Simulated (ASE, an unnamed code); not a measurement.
# Random rock-salt alloy of MnO and NiO (512 atoms): cost and accuracy of settings

One fixed geometry of random rock-salt alloy of MnO and NiO (512 atoms) is solved on a ladder of settings. A setting counts as converged where the r.m.s. difference of forces stays under 1 % of the r.m.s. force.

Main program and level: unnamed code; Kohn-Sham DFT, PBE, PAW (set soft_2), plane waves.

**1. The structure**

The cell holds 512 atoms: 224 Mn, 256 O and 32 Ni. Cell: a = 17.646 Å, b = 17.646 Å, c = 17.646 Å, α = 90.0°, β = 90.0°, γ = 90.0°. It derives from MnO (rock-salt) and NiO, repeated 4×4×4. Rock-salt MnO, 4 x 4 x 4 conventional cells, 32 of 256 Mn sites given to Ni at random (x = 0.125), lattice by Vegard's rule (a = 4.412 Å); not relaxed, displaced by a Gaussian of 0.02 Å.

What the set-up can't give: The host structure and its lattice constant were typed by rule, without a check against the phase diagram. Without a Hubbard term or exact exchange, open shells on Mn and Ni are likely too delocalised. The Brillouin zone is sampled at Γ only, in a cell whose shortest periodic width is 18 Å.

**2. Plane-wave single point**

This run is the reference for what follows, at a cutoff of 420 eV.

Input file input.yaml:

```yaml
crystal:
  lattice:
    - [17.646, 0.0, 0.0]
    - [0.0, 17.646, 0.0]
    - [0.0, 0.0, 17.646]
  atoms:
    - { symbol: Mn, position: [0.99921, 0.99745, 0.99946], spin: -4.5 }
    - { symbol: O, position: [0.12642, 0.00048, 0.99953] }
    - { symbol: Mn, position: [0.00056, 0.12511, 0.12289], spin: 4.5 }
    - { symbol: O, position: [0.12609, 0.12591, 0.12447] }
    - { symbol: Mn, position: [0.12441, 0.99832, 0.12548], spin: -4.5 }
    - { symbol: O, position: [0.9997, 0.99908, 0.12647] }
    - { symbol: Mn, position: [0.1258, 0.12563, 0.00123], spin: 4.5 }
    - { symbol: O, position: [0.99931, 0.12547, 0.996] }
    - { symbol: Mn, position: [0.00076, 0.99787, 0.25061], spin: 4.5 }
    - { symbol: O, position: [0.12363, 0.00187, 0.25004] }
    - { symbol: Mn, position: [0.99928, 0.12495, 0.37579], spin: 4.5 }
    - { symbol: O, position: [0.12374, 0.12375, 0.37575] }
    - { symbol: Mn, position: [0.12563, 0.00098, 0.37511], spin: 4.5 }
    - { symbol: O, position: [0.99976, 9.0e-05, 0.3764] }
    - { symbol: Mn, position: [0.12329, 0.12428, 0.25147], spin: -4.5 }
    - { symbol: O, position: [0.99931, 0.12447, 0.25057] }
    - { symbol: Mn, position: [0.00082, 0.99995, 0.49993], spin: 4.5 }
    - { symbol: O, position: [0.12558, 0.00054, 0.49998] }
    - { symbol: Mn, position: [0.99948, 0.12494, 0.62348], spin: 4.5 }
    - { symbol: O, position: [0.1246, 0.12573, 0.62554] }
    - { symbol: Mn, position: [0.12466, 0.00182, 0.62507], spin: -4.5 }
    - { symbol: O, position: [0.99987, 0.99903, 0.62753] }
    - { symbol: Ni, position: [0.1246, 0.12425, 0.49931], spin: 2.0 }
    - { symbol: O, position: [0.00024, 0.12413, 0.50146] }
    - { symbol: Mn, position: [0.99907, 0.99885, 0.75061], spin: -4.5 }
    - { symbol: O, position: [0.12507, 0.00071, 0.74956] }
    - { symbol: Ni, position: [0.00112, 0.12535, 0.87521], spin: -2.0 }
    - { symbol: O, position: [0.12486, 0.126, 0.87231] }
    - { symbol: Mn, position: [0.12241, 0.00154, 0.87617], spin: 4.5 }
    - { symbol: O, position: [0.99853, 0.00031, 0.87368] }
    - { symbol: Mn, position: [0.12425, 0.12434, 0.75011], spin: -4.5 }
    - { symbol: O, position: [1.0e-05, 0.12506, 0.74992] }
    [... 474 atom lines left out ...]
    - { symbol: Mn, position: [0.75108, 0.87593, 0.87686], spin: 4.5 }
    - { symbol: O, position: [0.87543, 0.87526, 0.87619] }
    - { symbol: Mn, position: [0.87418, 0.75106, 0.87297], spin: -4.5 }
    - { symbol: O, position: [0.751, 0.75284, 0.87323] }
    - { symbol: Mn, position: [0.87569, 0.87553, 0.74943], spin: 4.5 }
    - { symbol: O, position: [0.74812, 0.87416, 0.74992] }
magnetization:
  spin_polarized: true
kpoints:
  mp_grid: { grid: [1, 1, 1] }
hamiltonian:
  xc: pbe
scf:
  occupations: { method: fermi_dirac, width: 0.05 }
output:
  forces: true
  stress: true
  populations: true
  dos:
    method: { smearing: { sigma: 0.15 } }
    de: 0.1
    projected: { site_lists: { Mn: [Mn], Ni: [Ni], O: [O] } }
  eigenvalues: true
  write_density: true
  write_potential: true
  volumetric_format: npy
  elf: true
```

Run with:

```console
$ dft run input.yaml --threads 32 --pin off --max-ram 143360MiB --backend cuda --events-out ev --progress --plain --runs-dir out
```

Numbers of over 12 decimals in the logs are rounded to 6 here.

What it wrote:

```text
Engine: dft, aarch64-unknown-linux-gnu
Pseudopotentials: kind: paw
Pseudopotential: Mn, paw, valence charge 15, recommended cutoff 420 eV (normal), Mn.paw
Pseudopotential: O, paw, valence charge 6, recommended cutoff 420 eV (normal), O.paw
Pseudopotential: Ni, paw, valence charge 18, recommended cutoff 420 eV (normal), Ni.paw
[... 5 lines on functional and potentials left out ...]
device memory: the entry about to start is reckoned to put 73.0 GiB on a device that reports 182.5 GiB free
GPU FFT provider: cuFFT
GPU libraries: cuBLAS 13.8.1, cuFFT 12.4.0, cuSOLVER 12.3.2
GPU matrix products: emulated (plane waves: as basis.precision tells), large ones in fixed point in workspaces of 1.00 GiB
Crystal: 512 atoms, lattice volume = 5494.635 Å³
Basis set: ecut = 420 eV, 107591 PW (Γ), exchange–correlation on 240×240×240 points (8 copies of the dense FFT grid, shifted against one another)
Bands: 3927, of which v1, the nominal top of the filled ones, is band 2736 counted from 1 (2735 counted from 0)
Symmetry: 1 space group operations
Space group: P1 (ITA 1), of the structure as read, at distance tolerance 1.8e-4 Å
Magnetic group: BNS 1.1 (UNI 1), of the structure as read, at distance tolerance 1.8e-4 Å
k-points: 1
[... 7 lines on functional and potentials left out ...]
Initial density: superposition of atomic densities (chi_scale 0.1, normalization cell, long waves kept (reshape's long-wave potential 0.79 eV rms))
Starting moments: Σ|m| = 1072 μB on 256 of 512 sites
Initial wavefunctions: pseudopotential atomic-orbital guess
GPU buffer pool allocated for 1728000 grid points (all kernels)
GPU transforms: local potential and band sums: pruned to the plane-wave sphere, on 120×120×120
Functional: x = pbe(κ = 0.804, μ = 0.219515), c = pbe(β = 0.066725)
SCF iter   1: F=—  HF=-1206135.074770 eV  |F-HF|=—  |Δ(HF+E_count)|=         —  Δρ=2.29e-1 (↑2.24e-1 ↓2.29e-1)  dr2=2.65e4  dr2_m=5.11e2  M=-47.238 μB ∫|m|=775.972 μB  β_m=0.30  ethr=3.10e-3  ⟨swp⟩=4.0  Hψ=24490  notcnv=0  defer=176
preconditioner: auto → Kerker (q_TF=auto, 2.726 Å⁻¹)  [metal: Δε(μ)=0.004 eV  Ē_g=10.477 eV  σ=0.050 eV  W_gap=0.02  n_scr=1862 (ndim 8)  ℏωp=29.3 eV  f_vac=0.000  D(μ)=568.24/eV (n_scr^D=7496)]
spin=Collinear: Kerker preconditioning applied to the charge; magnetization (m = ρ↑ − ρ↓) channel mixes plain (no charge-response kernel on spin).
SCF iter   2: F=—  HF=-1205648.686439 eV  |F-HF|=—  |Δ(HF+E_count)|=    4.86e2  Δρ=1.50e-1 (↑1.50e-1 ↓1.41e-1)  dr2=6.93e3  dr2_m=2.84e2  M=-83.603 μB ∫|m|=942.950 μB  β_m=0.30  ethr=3.10e-3  ⟨swp⟩=7.5  Hψ=24324  notcnv=0  defer=1520
SCF iter   3: F=—  HF=-1205473.970648 eV  |F-HF|=—  |Δ(HF+E_count)|=    1.75e2  Δρ=1.42e-1 (↑1.19e-1 ↓1.42e-1)  dr2=6.09e3  dr2_m=1.49e2  M=-79.094 μB ∫|m|=1004.487 μB  β_m=0.30  ethr=3.10e-3  ⟨swp⟩=6.0  Hψ=17667  notcnv=0  defer=1552
SCF iter   4: F=—  HF=-1205458.980695 eV  |F-HF|=—  |Δ(HF+E_count)|=    1.50e1  Δρ=9.39e-2 (↑8.03e-2 ↓9.39e-2)  dr2=1.43e3  dr2_m=1.26e2  M=-75.584 μB ∫|m|=1040.091 μB  β_m=0.30  ethr=3.10e-3  ⟨swp⟩=4.0  Hψ=18856  notcnv=0  defer=1777
SCF iter   5: F=—  HF=-1205446.719233 eV  |F-HF|=—  |Δ(HF+E_count)|=    1.23e1  Δρ=7.27e-2 (↑6.01e-2 ↓7.27e-2)  dr2=6.22e2  dr2_m=8.59e1  M=-70.040 μB ∫|m|=1033.720 μB  β_m=0.30  ethr=3.10e-3  ⟨swp⟩=3.0  Hψ=21728  notcnv=0  defer=1725
SCF iter   6: F=—  HF=-1205425.666186 eV  |F-HF|=—  |Δ(HF+E_count)|=    2.11e1  Δρ=4.70e-2 (↑3.77e-2 ↓4.70e-2)  dr2=2.00e2  dr2_m=4.60e1  M=-68.060 μB ∫|m|=1049.086 μB  β_m=0.30  ethr=3.10e-3  ⟨swp⟩=3.5  Hψ=21857  notcnv=0  defer=1821
SCF iter   7: F=—  HF=-1205450.363851 eV  |F-HF|=—  |Δ(HF+E_count)|=    2.47e1  Δρ=9.34e-2 (↑8.11e-2 ↓9.34e-2)  dr2=2.06e3  dr2_m=4.38e1  M=-66.993 μB ∫|m|=1055.675 μB  β_m=0.30  ethr=3.10e-3  ⟨swp⟩=3.0  Hψ=21439  notcnv=0  defer=1849
SCF iter   8: F=—  HF=-1205439.730922 eV  |F-HF|=—  |Δ(HF+E_count)|=    1.06e1  Δρ=5.99e-2 (↑5.96e-2 ↓5.99e-2)  dr2=8.45e2  dr2_m=3.73e1  M=-63.692 μB ∫|m|=1065.908 μB  β_m=0.30  ethr=3.10e-3  ⟨swp⟩=9.5  Hψ=33370  notcnv=0  defer=1756
SCF iter   9: F=—  HF=-1205433.343623 eV  |F-HF|=—  |Δ(HF+E_count)|=    6.39e0  Δρ=4.03e-2 (↑3.19e-2 ↓4.03e-2)  dr2=2.05e2  dr2_m=2.45e1  M=-61.541 μB ∫|m|=1065.051 μB  β_m=0.30  ethr=3.10e-3  ⟨swp⟩=4.0  Hψ=18588  notcnv=0  defer=1806
SCF iter  10: F=—  HF=-1205435.183583 eV  |F-HF|=—  |Δ(HF+E_count)|=    1.84e0  Δρ=3.57e-2 (↑2.88e-2 ↓3.57e-2)  dr2=1.73e2  dr2_m=1.63e1  M=-61.816 μB ∫|m|=1063.732 μB  β_m=0.30  ethr=3.10e-3  ⟨swp⟩=9.5  Hψ=12470  notcnv=0  defer=1811
[...]
spin-set hold released at iteration 10 (site moments contracting): the magnetisation degrees of freedom join the quasi-Newton model from the next iteration; the mixer history was flushed
[...]
SCF iter  81: F=—  HF=-1205433.995413 eV  |F-HF|=—  |Δ(HF+E_count)|=   4.94e-8  Δρ=3.89e-6 (↑3.89e-6 ↓2.22e-6)  dr2=1.12e-6  dr2_m=2.51e-7  M=-60.818 μB ∫|m|=1079.406 μB  β_m=0.22  ethr=7.77e-12  ⟨swp⟩=2.0  Hψ=11345  notcnv=0  defer=1989  recentre
SCF iter  82: F=—  HF=-1205433.995413 eV  |F-HF|=—  |Δ(HF+E_count)|=   4.70e-8  Δρ=2.59e-6 (↑2.59e-6 ↓2.28e-6)  dr2=6.50e-7  dr2_m=1.57e-7  M=-60.818 μB ∫|m|=1079.406 μB  β_m=0.20  ethr=7.77e-12  ⟨swp⟩=2.0  Hψ=11361  notcnv=0  defer=1989
SCF iter  83: F=—  HF=-1205433.995414 eV  |F-HF|=—  |Δ(HF+E_count)|=   3.05e-8  Δρ=1.81e-6 (↑1.81e-6 ↓1.47e-6)  dr2=4.44e-7  dr2_m=6.68e-8  M=-60.818 μB ∫|m|=1079.406 μB  β_m=0.17  ethr=7.77e-12  ⟨swp⟩=2.5  Hψ=11523  notcnv=0  defer=1989
SCF iter  84: F=—  HF=-1205433.995414 eV  |F-HF|=—  |Δ(HF+E_count)|=   1.70e-8  Δρ=9.66e-7 (↑9.66e-7 ↓8.43e-7)  dr2=2.58e-7  dr2_m=2.05e-8  M=-60.818 μB ∫|m|=1079.406 μB  β_m=0.25  ethr=7.77e-12  ⟨swp⟩=2.0  Hψ=11342  notcnv=0  defer=1989
SCF iter  85: F=—  HF=-1205433.995414 eV  |F-HF|=—  |Δ(HF+E_count)|=   5.82e-9  Δρ=8.62e-7 (↑8.37e-7 ↓8.62e-7)  dr2=2.15e-7  dr2_m=1.96e-8  M=-60.818 μB ∫|m|=1079.406 μB  β_m=0.37  ethr=4.72e-12  ⟨swp⟩=2.0  Hψ=6073  notcnv=0  defer=1989
SCF iter  86: F=—  HF=-1205433.995414 eV  |F-HF|=—  |Δ(HF+E_count)|=   2.10e-9  Δρ=1.48e-6 (↑9.53e-7 ↓1.48e-6)  dr2=2.68e-7  dr2_m=3.77e-8  M=-60.818 μB ∫|m|=1079.406 μB  β_m=0.38  ethr=3.93e-12  ⟨swp⟩=2.0  Hψ=10821  notcnv=0  defer=1989
SCF iter  87: F=—  HF=-1205433.995414 eV  |F-HF|=—  |Δ(HF+E_count)|=   5.08e-8  Δρ=3.63e-6 (↑3.63e-6 ↓3.17e-6)  dr2=1.58e-6  dr2_m=2.51e-7  M=-60.819 μB ∫|m|=1079.406 μB  β_m=0.23  ethr=3.93e-12  ⟨swp⟩=2.5  Hψ=11550  notcnv=0  defer=1989  recentre
SCF iter  88: F=—  HF=-1205433.995414 eV  |F-HF|=—  |Δ(HF+E_count)|=   1.91e-8  Δρ=1.55e-6 (↑1.44e-6 ↓1.55e-6)  dr2=3.37e-7  dr2_m=5.24e-8  M=-60.819 μB ∫|m|=1079.406 μB  β_m=0.18  ethr=3.93e-12  ⟨swp⟩=3.0  Hψ=11787  notcnv=0  defer=1989
SCF iter  89: F=—  HF=-1205433.995414 eV  |F-HF|=—  |Δ(HF+E_count)|=  9.31e-10  Δρ=1.01e-6 (↑1.01e-6 ↓4.60e-7)  dr2=1.19e-7  dr2_m=1.44e-8  M=-60.818 μB ∫|m|=1079.406 μB  β_m=0.16  ethr=3.93e-12  ⟨swp⟩=2.0  Hψ=12309  notcnv=0  defer=1989
SCF iter  90: F=-1205433.995414 eV  HF=-1205433.995414 eV  |F-HF|=3.93e-8  |Δ(HF+E_count)|=   4.42e-9  Δρ=4.74e-7 (↑4.51e-7 ↓4.74e-7)  dr2=4.93e-8  dr2_m=5.33e-9  M=-60.818 μB ∫|m|=1079.406 μB  ethr=1.83e-12  ⟨swp⟩=18.5  Hψ=64201  notcnv=0
SCF 1 converged in 90 iterations: F = -1205433.995414 eV  dr2 = 4.93e-8
  greatest PAW one-centre occupation: 1.004 electrons in one spin orbital (limit 2), on the Mn atom at site 190 (counted from 0), in its partial waves of l = 1
some or all of what a close reads of its open shells is tried by no SCF: some or all of their fillings by name were not asked, since the model of its bands would take too long in so large a cell. Whether a lower state lies along it is not known (a run that goes on reads the state that it goes on from)
SCF converged after 90 iterations
Magnetization: -60.8184 μB (2705.5908 up, 2766.4092 down)
Absolute magnetization: 1079.6906 μB (∫|ρ↑−ρ↓|, with the PAW one-centre terms)
Spin contamination: 526.7885 ħ² per cell (⟨S²⟩ above its minimum at these occupations)
Per-site moments (μB) at R_I (Å): [(-4.031632, 0.901735), (-0.081890, 0.898344), (4.044015, 0.913821), (0.00207286, 0.895393), (-4.060290, 0.906680), [...]
Free energy (F): -1205433.995414 eV
Harris-Foulkes:  -1205433.995414 eV  (|F-HF|=3.93e-8)
Internal energy: -1205433.227196 eV  (E = F + TS)
E sigma→0 (E₀):  -1205433.611305 eV
Entropy (-TS):   -0.768217 eV (-1.500 meV/atom)
Fermi energy:    13.514362 eV
--- Per-component energies (eV) ---
  E_band       = -66103.715189
  E_kinetic    = 120653.617228
  E_local      = -634642.219707  (includes V_loc(G=0)·N_el)
  E_nonlocal   = 89985.138766
  E_hartree    = 256469.265311
  E_xc         = -46338.055340
  E_vxc        = -59218.928567  (∫ρ·V_xc dr)
  E_paw        = -385766.799421  (= ΣΔE_a)
  E_vpaw       = -95820.465247  (= ΣTr[D̂ρ^β])
  E_aug_tail   = 0.632264  (compensation charges beyond the density's cutoff)
  E_ewald      = -605794.806298
  E_smearing   = -0.768217  (= −TS)
  E_closure    = -0.000000  (closes the sum)
  Σ components = -1205433.995414   (vs F -1205433.995414, Δ=0.00e0)
--- Forces (eV/Å), atoms counted from 1 ---
[... 512 lines of forces left out ...]
  max |Σ_I F_I| component: 1.28e-4 eV/Å
--- Stress (GPa, compression-positive) ---
        0.368701       0.085101       0.052303
        0.085101       0.396286      -0.000613
        0.052303      -0.000613       0.451586
  P = ⅓ Tr σ = 0.4055 GPa (4.055 kbar)
--- Band table (eV) ---
[... left out ...]
--- Löwdin populations: 512 sites ---
  site symbol       q [e]    m [muB]
[... 512 lines, one an atom, left out ...]
  spilling = 0.005423 (of n_electrons = 5472.000000)
```

The job ended after 83 s (1 × NVIDIA GB200 with 32 threads of Arm Neoverse V2, shared host; peak memory 5.5 GiB).

That memory is the host's; the program planned up to 73 GiB on the GPU. Forces of this run were stored rounded, and per-atom blocks of the log weren't kept.

The program notes that the stability of the SCF solution was not settled.

The run gave:

```yaml
free_energy: -1205433.9954 eV
free_energy_per_atom: -2354.3633 eV/atom
scf_cycles: 90
pressure: 0.4055 GPa
r_m_s_force_component: 0.213 eV/Å
longest_force: 0.9446 eV/Å
fermi_energy: 13.51 eV
levels_partly_filled_by_over_2_per_cent: 41
total_moment: -60.82 μB
absolute_moment: 1080 μB
spilling_of_the_projection: 0.005423
```

The r.m.s. force component of 0.21 eV/Å and the pressure of 0.41 GPa set the scale for the differences below.

**3. Functional r2SCAN (500 eV)**

The meta-GGA r2SCAN uses the kinetic energy density as well as the density and its gradient. Besides, the cutoff goes from 420 to 500 eV.

This step: Kohn-Sham DFT, r2SCAN, PAW (set soft_2), plane waves (unnamed code).

input.yaml, the sections that differ from step 2:

```yaml
hamiltonian:
  xc: r2scan
output:
  forces: true
  stress: true
  populations: intrinsic
  dos:
    method: { smearing: { sigma: 0.08 } }
    de: 0.1
    projected: { site_lists: { Mn: [Mn], Ni: [Ni], O: [O] } }
  eigenvalues: true
# crystal, magnetization, kpoints, scf: as in step 2
```

What it wrote:

```text
[...]
GPU FFT provider: cuFFT
GPU libraries: cuBLAS 13.8.1, cuFFT 12.4.0, cuSOLVER 12.3.2
[...]
Crystal: 512 atoms, lattice volume = 5494.635 Å³
Basis set: ecut = 500 eV, 139753 PW (Γ), exchange–correlation on 540×540×540 points (64 copies of the dense FFT grid, shifted against one another)
Bands: 3927, of which v1, the nominal top of the filled ones, is band 2736 counted from 1 (2735 counted from 0)
Symmetry: 1 space group operations
[...]
k-points: 1
[...]
Starting moments: Σ|m| = 1072 μB on 256 of 512 sites
[...]
GPU buffer pool allocated for 2460375 grid points (all kernels)
[...]
SCF iter   1: F=—  HF=-1207577.132289 eV  |F-HF|=—  |Δ(HF+E_count)|=         —  Δρ=1.64e-1 (↑1.58e-1 ↓1.64e-1)  dr2=1.28e4  dr2_τ=2.80e1  dr2_m=1.68e2  M=-57.153 μB ∫|m|=939.306 μB  β_m=0.30  ethr=3.10e-3
[...]
SCF iter   3: F=—  HF=-1207306.101373 eV  |F-HF|=—  |Δ(HF+E_count)|=    3.40e1  Δρ=1.06e-1 (↑1.06e-1 ↓1.06e-1)  dr2=2.17e3  dr2_τ=6.73e0  dr2_m=1.72e2  M=-53.216 μB ∫|m|=1090.515 μB  β_m=0.30  ethr=3.10e-3
[...]
SCF iter  10: F=—  HF=-1207332.202828 eV  |F-HF|=—  |Δ(HF+E_count)|=    3.60e0  Δρ=1.41e-2 (↑1.17e-2 ↓1.41e-2)  dr2=3.50e1  dr2_τ=1.35e-1  dr2_m=4.61e0  M=-61.011 μB ∫|m|=1113.912 μB  β_m=1.20  ethr=6.99e-4
[...]
SCF iter  12: F=—  HF=-1207332.659470 eV  |F-HF|=—  |Δ(HF+E_count)|=    1.54e0  Δρ=6.08e-3 (↑4.79e-3 ↓6.08e-3)  dr2=1.66e1  dr2_τ=4.22e-2  dr2_m=1.95e-1  M=-60.052 μB ∫|m|=1118.180 μB  β_m=1.20  ethr=4.67e-4
[...]
SCF iter  18: F=—  HF=-1207334.305884 eV  |F-HF|=—  |Δ(HF+E_count)|=   1.99e-1  Δρ=1.52e-3 (↑1.52e-3 ↓1.38e-3)  dr2=2.37e0  dr2_τ=2.34e-3  dr2_m=3.87e-2  M=-60.111 μB ∫|m|=1116.625 μB  β_m=1.20  ethr=7.55e-5
[...]
spin=Collinear: Resta preconditioning applied to the charge; magnetization (m = ρ↑ − ρ↓) channel mixes plain (no charge-response kernel on spin).
SCF iter  19: F=—  HF=-1207333.838420 eV  |F-HF|=—  |Δ(HF+E_count)|=   4.67e-1  Δρ=2.06e-3 (↑1.48e-3 ↓2.06e-3)  dr2=8.61e-1  dr2_τ=3.51e-3  dr2_m=2.29e-2  M=-60.028 μB ∫|m|=1116.968 μB  β_m=1.20  ethr=4.33e-5
SCF iter  20: F=—  HF=-1207333.792025 eV  |F-HF|=—  |Δ(HF+E_count)|=   4.64e-2  Δρ=1.52e-3 (↑1.52e-3 ↓1.21e-3)  dr2=2.85e-1  dr2_τ=2.19e-3  dr2_m=2.82e-2  M=-60.017 μB ∫|m|=1116.954 μB  β_m=1.20  ethr=1.57e-5
[...]
SCF iter  33: F=—  HF=-1207334.170364 eV  |F-HF|=—  |Δ(HF+E_count)|=   4.87e-7  Δρ=1.41e-6 (↑1.19e-6 ↓1.41e-6)  dr2=2.03e-7  dr2_τ=1.54e-9  dr2_m=4.56e-9  M=-60.020 μB ∫|m|=1117.165 μB  β_m=1.20  ethr=7.24e-12
SCF iter  34: F=-1207334.170364 eV  HF=-1207334.170364 eV  |F-HF|=4.70e-8  |Δ(HF+E_count)|=   1.59e-7  Δρ=7.68e-7 (↑6.89e-7 ↓7.68e-7)  dr2=6.82e-8  dr2_τ=5.32e-10  dr2_m=1.42e-9  M=-60.020 μB ∫|m|=1117.165 μB  ethr=1.83e-12
SCF 1 converged in 34 iterations: F = -1207334.170364 eV  dr2 = 6.82e-8
[...]
this state was not tested for a lower state beside it, because the mixer in use, unlike msr1, does not test its closes by its own steps (another_mixer; see scf.mixing.algorithm and scf.lower_state_search)
SCF converged after 34 iterations
Magnetization: -60.0199 μB (2705.9901 up, 2766.0099 down)
Absolute magnetization: 1117.2616 μB (∫|ρ↑−ρ↓|, with the PAW one-centre terms)
[...]
Per-site moments (μB) at R_I (Å): [(-4.190286, 0.901735), (-0.081585, 0.898344), (4.191931, 0.913821), (0.00221667, 0.895393), (-4.190301, 0.906680), [...]
Free energy (F): -1207334.170364 eV
[...]
Internal energy: -1207334.140613 eV  (E = F + TS)
E sigma→0 (E₀):  -1207334.155489 eV
Entropy (-TS):   -0.029751 eV (-0.058 meV/atom)
Fermi energy:    13.424744 eV
[...]
Σ components = -1207334.170364   (vs F -1207334.170364, Δ=0.00e0)
--- Forces (eV/Å), atoms counted from 1 ---
[... 512 lines of forces left out ...]
  max |Σ_I F_I| component: 7.22e-3 eV/Å
--- Stress (GPa, compression-positive) ---
       -2.040010       0.075784       0.040905
        0.075765      -1.983592       0.002702
        0.040910       0.002689      -2.001063
  P = ⅓ Tr σ = -2.0082 GPa (-20.082 kbar)
--- Band table (eV) ---
[... left out ...]
--- intrinsic populations: 512 sites ---
  site symbol       q [e]    m [muB]
[... 512 lines, one an atom, left out ...]
  spilling = -0.000000 (of n_electrons = 5472.000000)
```

Run time: 72 s. Hardware: 1 × NVIDIA GB200 with 32 threads; peak memory 6.7 GiB; 3.4 min of CPU time.

That memory is the host's; the program planned up to 90.9 GiB on the GPU.

Forces differ from the reference by 153 meV/Å r.m.s., 72 % of their size; the pressure by -2.4 GPa.

(Part 1 of 3 ends here.)

[Logs are printed without paths, hosts, clocks, repeated set-up lines and the standing remarks that a program may print on its own settings, such as how far it seeks lower states.]

[Hosts, paths, dates, database ids (printed as entryN), source tags and the programs' standing remarks are cut or masked in the printed files.]
